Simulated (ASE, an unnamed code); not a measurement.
## AlN(10-10)/RbAlF4(110) interface (96 atoms): geometry optimisation

Wanted: the relaxed structure of AlN(10-10)/RbAlF4(110) interface (96 atoms) and its electronic structure.

Calculated with the unnamed code; Kohn-Sham DFT, RPBE, PAW (set soft_2), plane waves.

### Step 1. The structure

The cell holds 96 atoms: 32 Al, 24 N, 8 Rb and 32 F. Its edges and angles: a = 6.258 Å, b = 14.739 Å, c = 14.963 Å, α = 90.0°, β = 90.0°, γ = 90.0°. It derives from AlN and RbAlF4. Wurtzite AlN(10-10), 2 repeat layers, 6 surface cells, strained +0.54 and -1.39 %; P4/mbm (COD entry) RbAlF4(110), 2 layers, 2 cells, -0.53 and +1.43 %; outer planes 2.25 Å apart and 3.46 Å at the second interface of the periodic stack; not relaxed, displaced by a Gaussian of 0.02 Å. Regions: AlN, 48 atoms (24 Al and 24 N); RbAlF4, 48 atoms (8 Rb, 8 Al and 32 F).

Limits known from the start: The host structure and its lattice constant were typed by rule, without a check against the phase diagram.

### Step 2. Single point at the start

The forces at the start show how far the geometry lies from a minimum of this functional.

File input.yaml:

```yaml
crystal:
  lattice:
    - [6.2576, 0.0, 0.0]
    - [0.0, 14.7385, 0.0]
    - [0.0, 0.0, 14.96308]
  atoms:
    - { symbol: Al, position: [0.50003, 0.00177, 0.99976] }
    - { symbol: "N", position: [0.24448, 0.04022, 0.05947] }
    - { symbol: Al, position: [0.25045, 0.16587, 0.05984] }
    - { symbol: "N", position: [0.49413, 0.20624, 0.99729] }
    - { symbol: Al, position: [0.25273, 0.99932, 0.18059] }
    - { symbol: "N", position: [0.49493, 0.03913, 0.2415] }
    - { symbol: Al, position: [0.4975, 0.16509, 0.24067] }
    - { symbol: "N", position: [0.24537, 0.20536, 0.18169] }
    - { symbol: Al, position: [0.49781, 0.33357, 0.99852] }
    - { symbol: "N", position: [0.24745, 0.37336, 0.0578] }
    - { symbol: Al, position: [0.25163, 0.50086, 0.0597] }
    - { symbol: "N", position: [0.49699, 0.53991, 0.99918] }
    - { symbol: Al, position: [0.24445, 0.33414, 0.18178] }
    - { symbol: "N", position: [0.4912, 0.37323, 0.24176] }
    - { symbol: Al, position: [0.49868, 0.49967, 0.24058] }
    - { symbol: "N", position: [0.24665, 0.5415, 0.18085] }
    - { symbol: Al, position: [0.49422, 0.66563, 0.00056] }
    - { symbol: "N", position: [0.24908, 0.70415, 0.05804] }
    - { symbol: Al, position: [0.24305, 0.83328, 0.06033] }
    - { symbol: "N", position: [0.49426, 0.87265, 0.00178] }
    - { symbol: Al, position: [0.24469, 0.6692, 0.18234] }
    - { symbol: "N", position: [0.49689, 0.70765, 0.24051] }
    - { symbol: Al, position: [0.49374, 0.83373, 0.24225] }
    - { symbol: "N", position: [0.2483, 0.87255, 0.18096] }
    - { symbol: Al, position: [0.99335, 0.99875, 0.99839] }
    - { symbol: "N", position: [0.74425, 0.04059, 0.05924] }
    - { symbol: Al, position: [0.75235, 0.1671, 0.05915] }
    - { symbol: "N", position: [0.99781, 0.2079, 0.00073] }
    - { symbol: Al, position: [0.74589, 0.99845, 0.18331] }
    - { symbol: "N", position: [0.99562, 0.04114, 0.24058] }
    - { symbol: Al, position: [0.99749, 0.16505, 0.24052] }
    - { symbol: "N", position: [0.74594, 0.20501, 0.18094] }
    - { symbol: Al, position: [0.999, 0.33527, 0.00088] }
    - { symbol: "N", position: [0.74907, 0.37279, 0.05871] }
    - { symbol: Al, position: [0.75156, 0.49995, 0.06165] }
    - { symbol: "N", position: [0.99806, 0.53912, 0.99892] }
    - { symbol: Al, position: [0.75003, 0.33256, 0.1801] }
    - { symbol: "N", position: [0.99376, 0.37235, 0.2427] }
    - { symbol: Al, position: [0.99392, 0.50261, 0.24194] }
    - { symbol: "N", position: [0.74862, 0.54013, 0.18037] }
    - { symbol: Al, position: [0.99838, 0.66601, 0.99997] }
    - { symbol: "N", position: [0.74258, 0.70664, 0.05891] }
    - { symbol: Al, position: [0.7488, 0.83558, 0.06133] }
    - { symbol: "N", position: [0.99567, 0.87389, 0.00045] }
    - { symbol: Al, position: [0.74983, 0.66484, 0.18122] }
    - { symbol: "N", position: [0.00024, 0.70593, 0.23956] }
    - { symbol: Al, position: [0.99643, 0.83379, 0.2406] }
    - { symbol: "N", position: [0.74147, 0.87421, 0.18101] }
    - { symbol: Rb, position: [0.11014, 0.04315, 0.52905] }
    - { symbol: Rb, position: [0.10889, 0.29361, 0.52979] }
    - { symbol: Al, position: [0.61525, 0.41723, 0.40648] }
    - { symbol: Al, position: [0.61031, 0.16914, 0.40603] }
    - { symbol: F, position: [0.61272, 0.40614, 0.52593] }
    - { symbol: F, position: [0.61737, 0.18243, 0.52688] }
    - { symbol: F, position: [0.61186, 0.04057, 0.42094] }
    - { symbol: F, position: [0.6071, 0.29401, 0.39123] }
    - { symbol: F, position: [0.33156, 0.41607, 0.40815] }
    - { symbol: F, position: [0.89357, 0.16788, 0.40624] }
    - { symbol: F, position: [0.88535, 0.41722, 0.40462] }
    - { symbol: F, position: [0.33495, 0.16614, 0.40488] }
    - { symbol: Rb, position: [0.11004, 0.29018, 0.76762] }
    - { symbol: Rb, position: [0.10831, 0.04483, 0.77003] }
    - { symbol: Al, position: [0.61305, 0.16749, 0.65037] }
    - { symbol: Al, position: [0.6071, 0.41753, 0.64802] }
    - { symbol: F, position: [0.60249, 0.15041, 0.76969] }
    - { symbol: F, position: [0.61128, 0.92951, 0.76795] }
    - { symbol: F, position: [0.603, 0.29365, 0.66362] }
    - { symbol: F, position: [0.61837, 0.04187, 0.63365] }
    - { symbol: F, position: [0.33276, 0.16797, 0.6487] }
    - { symbol: F, position: [0.89476, 0.41593, 0.64531] }
    - { symbol: F, position: [0.88339, 0.16862, 0.64798] }
    - { symbol: F, position: [0.3354, 0.4158, 0.64878] }
    - { symbol: Rb, position: [0.10465, 0.54022, 0.52846] }
    - { symbol: Rb, position: [0.10815, 0.79047, 0.52694] }
    - { symbol: Al, position: [0.61005, 0.91614, 0.40633] }
    - { symbol: Al, position: [0.60754, 0.66759, 0.40447] }
    - { symbol: F, position: [0.61128, 0.89996, 0.52882] }
    - { symbol: F, position: [0.60748, 0.68259, 0.52821] }
    [... 12 atom lines left out ...]
    - { symbol: F, position: [0.6067, 0.79158, 0.65935] }
    - { symbol: F, position: [0.60761, 0.54223, 0.63206] }
    - { symbol: F, position: [0.3297, 0.66845, 0.64811] }
    - { symbol: F, position: [0.88745, 0.91678, 0.646] }
    - { symbol: F, position: [0.88671, 0.66598, 0.64764] }
    - { symbol: F, position: [0.3329, 0.91637, 0.64765] }
kpoints:
  mp_grid: { grid: [2, 1, 1] }
hamiltonian:
  xc: rpbe
scf:
  occupations: { method: gaussian, width: 0.025 }
output:
  forces: true
  stress: true
  populations: true
  dos:
    method: { smearing: { sigma: 0.15 } }
    de: 0.1
    projected:
      site_lists:
        Al: [Al]
        F: [F]
        "N": ["N"]
        Rb: [Rb]
        AlN: [0, 1, 2, 3, 4, 5, 6, 7, 8, 9, 10, 11, 12, 13, 14, 15, 16, 17, 18, 19, 20, 21, 22, 23, 24, 25, 26, 27, 28, 29, 30, 31, 32, 33, 34, 35, 36, 37, 38, 39, 40, 41, 42, 43, 44, 45, 46, 47]
        RbAlF4: [48, 49, 50, 51, 52, 53, 54, 55, 56, 57, 58, 59, 60, 61, 62, 63, 64, 65, 66, 67, 68, 69, 70, 71, 72, 73, 74, 75, 76, 77, 78, 79, 80, 81, 82, 83, 84, 85, 86, 87, 88, 89, 90, 91, 92, 93, 94, 95]
  eigenvalues: true
```

Command:

```bash
dft run input.yaml --threads 4 --pin off --max-ram 8192MiB --backend cpu --events-out ev --progress --plain --runs-dir out
```

Numbers of over 12 decimals in the logs are rounded to 6 here.

The program printed:

```text
Engine: dft, aarch64-unknown-linux-gnu
Pseudopotentials: kind: paw
Pseudopotential: Al, paw, valence charge 3, recommended cutoff 420 eV (normal), Al.paw
Pseudopotential: N, paw, valence charge 5, recommended cutoff 420 eV (normal), N.paw
Pseudopotential: Rb, paw, valence charge 9, recommended cutoff 420 eV (normal), Rb.paw
Pseudopotential: F, paw, valence charge 7, recommended cutoff 420 eV (normal), F.paw
[... 5 lines on functional and potentials left out ...]
Crystal: 96 atoms, lattice volume = 1380.010 Å³
Basis set: ecut = 420 eV, 26999 PW (Γ), exchange–correlation on 90×200×216 points (8 copies of the dense FFT grid, shifted against one another)
Bands: 352, of which v1, the nominal top of the filled ones, is band 256 counted from 1 (255 counted from 0)
Symmetry: 1 space group operations
Space group: P1 (ITA 1), of the structure as read, at distance tolerance 1.1e-4 Å
k-points: 2
[... 13 lines on functional and potentials left out ...]
Initial density: superposition of atomic densities (neutral atoms: chi_scale 0, normalization atom), corrected by the library's trained network
Initial wavefunctions: pseudopotential atomic-orbital guess
Functional: x = rpbe, c = pbe(β = 0.066725)
SCF iter   1: F=—  HF=-78770.400053 eV  |F-HF|=—  |Δ(HF+E_count)|=         —  Δρ=6.50e-3  dr2=1.19e0  ethr=1.77e-3  ⟨swp⟩=6.0  Hψ=3105  notcnv=0  defer=136
preconditioner: auto → Resta (q_TF=auto, 2.313 Å⁻¹)  ε∞=3.7  [insulator: Δε(μ)=1.009 eV  Ē_g=12.651 eV  σ=0.025 eV  W_gap=1.00  n_scr=276 (ndim 8)  ℏωp=21.0 eV  f_vac=0.085  D(μ)=0.00/eV (n_scr^D=0)  ε∞_Penn≈3.7]
SCF iter   2: F=—  HF=-78770.164067 eV  |F-HF|=—  |Δ(HF+E_count)|=   2.36e-1  Δρ=3.44e-3  dr2=2.00e-1  ethr=2.32e-4  ⟨swp⟩=2.5  Hψ=1118  notcnv=0  defer=180
SCF iter   3: F=—  HF=-78770.135584 eV  |F-HF|=—  |Δ(HF+E_count)|=   2.85e-2  Δρ=1.51e-3  dr2=5.92e-2  ethr=3.90e-5  ⟨swp⟩=2.0  Hψ=944  notcnv=0  defer=180
SCF iter   4: F=—  HF=-78770.128807 eV  |F-HF|=—  |Δ(HF+E_count)|=   6.78e-3  Δρ=7.57e-4  dr2=1.16e-2  ethr=1.16e-5  ⟨swp⟩=2.0  Hψ=944  notcnv=0  defer=180
SCF iter   5: F=—  HF=-78770.128423 eV  |F-HF|=—  |Δ(HF+E_count)|=   3.83e-4  Δρ=3.21e-4  dr2=2.15e-3  ethr=2.27e-6  ⟨swp⟩=2.0  Hψ=942  notcnv=0  defer=180
SCF iter   6: F=—  HF=-78770.128936 eV  |F-HF|=—  |Δ(HF+E_count)|=   5.13e-4  Δρ=1.52e-4  dr2=4.76e-4  ethr=4.20e-7  ⟨swp⟩=2.0  Hψ=1083  notcnv=0  defer=180
SCF iter   7: F=—  HF=-78770.129065 eV  |F-HF|=—  |Δ(HF+E_count)|=   1.30e-4  Δρ=7.15e-5  dr2=1.15e-4  ethr=9.29e-8  ⟨swp⟩=2.0  Hψ=1075  notcnv=0  defer=180
SCF iter   8: F=—  HF=-78770.129114 eV  |F-HF|=—  |Δ(HF+E_count)|=   4.86e-5  Δρ=2.90e-5  dr2=1.49e-5  ethr=2.25e-8  ⟨swp⟩=2.0  Hψ=932  notcnv=0  defer=180
SCF iter   9: F=—  HF=-78770.130928 eV  |F-HF|=—  |Δ(HF+E_count)|=   1.81e-3  Δρ=2.60e-5  dr2=7.18e-6  ethr=2.91e-9  ⟨swp⟩=3.0  Hψ=1197  notcnv=0  defer=180
SCF iter  10: F=—  HF=-78770.130931 eV  |F-HF|=—  |Δ(HF+E_count)|=   3.07e-6  Δρ=1.14e-5  dr2=1.41e-6  ethr=1.40e-9  ⟨swp⟩=2.0  Hψ=982  notcnv=0  defer=180
SCF iter  11: F=—  HF=-78770.130933 eV  |F-HF|=—  |Δ(HF+E_count)|=   1.40e-6  Δρ=7.96e-6  dr2=8.36e-7  ethr=2.75e-10  ⟨swp⟩=2.0  Hψ=1028  notcnv=0  defer=180
SCF iter  12: F=-78770.130932 eV  HF=-78770.130932 eV  |F-HF|=1.24e-8  |Δ(HF+E_count)|=   1.36e-7  Δρ=2.03e-6  dr2=5.33e-8  ethr=1.95e-11  ⟨swp⟩=17.0  Hψ=4869  notcnv=0
SCF 1 converged in 12 iterations: F = -78770.130932 eV  dr2 = 5.33e-8
  greatest PAW one-centre occupation: 0.973 electrons in one spin orbital (limit 2), on the Rb atom at site 72 (counted from 0), in its partial waves of l = 0
SCF converged after 12 iterations
Free energy (F): -78770.130932 eV
Harris-Foulkes:  -78770.130932 eV  (|F-HF|=1.24e-8)
Internal energy: -78770.130932 eV  (E = F + TS)
E sigma→0 (E₀):  -78770.130932 eV
Fermi energy:    4.913785 eV
--- Per-component energies (eV) ---
  E_band       = -1896.176470
  E_kinetic    = 12189.250266
  E_local      = -42961.141646  (includes V_loc(G=0)·N_el)
  E_nonlocal   = 5070.573998
  E_hartree    = 16979.638462
  E_xc         = -6393.770085
  E_vxc        = -7200.593102  (∫ρ·V_xc dr)
  E_paw        = -45597.280767  (= ΣΔE_a)
  E_vpaw       = -2953.623450  (= ΣTr[D̂ρ^β])
  E_aug_tail   = 0.069585  (compensation charges beyond the density's cutoff)
  E_ewald      = -18055.220761
  E_core_change = -2.249984  (= ΣΔE_core)
  E_smearing   = -0.000000  (= −TS)
  E_closure    = -0.000000  (closes the sum)
  Σ components = -78770.130932   (vs F -78770.130932, Δ=0.00e0)
--- Forces (eV/Å), atoms counted from 1 ---
  atom   1  Al    -0.49076522    -1.80639543     1.40872620
  atom   2  N      0.09804272    -0.42828143    -1.72553452
  atom   3  Al    -0.14124161     1.46465710    -1.45391374
  atom   4  N      0.48734294     0.36570307     0.64808695
  atom   5  Al    -1.71036616     1.04863351     1.59902056
  atom   6  N      0.78319591    -0.09921501    -0.13519312
  atom   7  Al    -1.36805394    -0.44271365    -3.29207806
  atom   8  N      0.49903117     0.16344868     1.18775067
  atom   9  Al     0.16901470    -1.27829595     1.63286486
  atom  10  N      0.30330428     0.04457369    -1.01672331
  atom  11  Al    -0.08012083     0.94214223    -1.42882345
  atom  12  N      0.35872633     0.05668455     0.58636298
  atom  13  Al    -0.67580849     0.63487266     1.54892724
  atom  14  N      1.50751438     0.99820219    -0.68030142
[...]
atom  95  F      1.35706063     0.10210586    -0.07532386
  atom  96  F     -1.54627869     0.13606113    -0.10853168
  max |Σ_I F_I| component: 9.69e-4 eV/Å
--- Stress (GPa, compression-positive) ---
        5.110525       0.200588       0.044419
        0.200582       2.687078       0.297093
        0.044421       0.297086       2.503450
  P = ⅓ Tr σ = 3.4337 GPa (34.337 kbar)
--- Band table (eV) ---
  k-point 0: bands = ["-21.9780", "-21.8918", "-21.7109", "-21.3975", [... 336 levels ...], "13.7121", "13.7230", "13.7714", "13.7964", "13.8134", "13.8587", "13.8763", "13.9116", "13.9728", "13.9777", "14.0106", "14.1655"]
  k-point 1: bands = ["-21.9776", "-21.8914", "-21.7105", "-21.3971", [... 336 levels ...], "13.4749", "13.5033", "13.5476", "13.5645", "13.5958", "13.6746", "13.6840", "13.7367", "13.7596", "13.7761", "13.8436", "13.8815"]
--- Löwdin populations: 96 sites ---
  site symbol       q [e]
     0     Al      1.8933
     1      N      6.0356
     2     Al      1.9246
[...]
95      F      7.6165
  spilling = 0.006447 (of n_electrons = 512.000000)
```

Run time: 47 s. Hardware: 4 threads of Arm Neoverse V2, shared host; peak memory 4.4 GiB.

Read from the output:

- free energy: -78770.1309 eV
- free energy per atom: -820.5222 eV/atom
- SCF cycles: 12
- pressure: 3.434 GPa
- r.m.s. force component: 0.96 eV/Å
- longest force: 4.161 eV/Å
- Fermi energy: 4.914 eV
- gap (highest filled to lowest empty level): 0.4739 eV
- spilling of the projection: 0.006447

The r.m.s. force component of 0.96 eV/Å and the pressure of 3.4 GPa set the starting point.

Length of the force by element:

```csv
element,coordination,atoms,mean length of the force (eV/Å),spread,least,most
Al,all,32,2.27,0.695,0.859,4.16
F,all,32,0.973,0.519,0.181,2.22
N,all,24,1.28,0.503,0.184,2.14
Rb,all,8,0.262,0.0919,0.142,0.436
```

[end of part 1 of 3]

[Logs are printed without paths, hosts, clocks, repeated set-up lines and the standing remarks that a program may print on its own settings, such as how far it seeks lower states.]

[Hosts, paths, dates, database ids (printed as entryN), source tags and the programs' standing remarks are cut or masked in the printed files.]
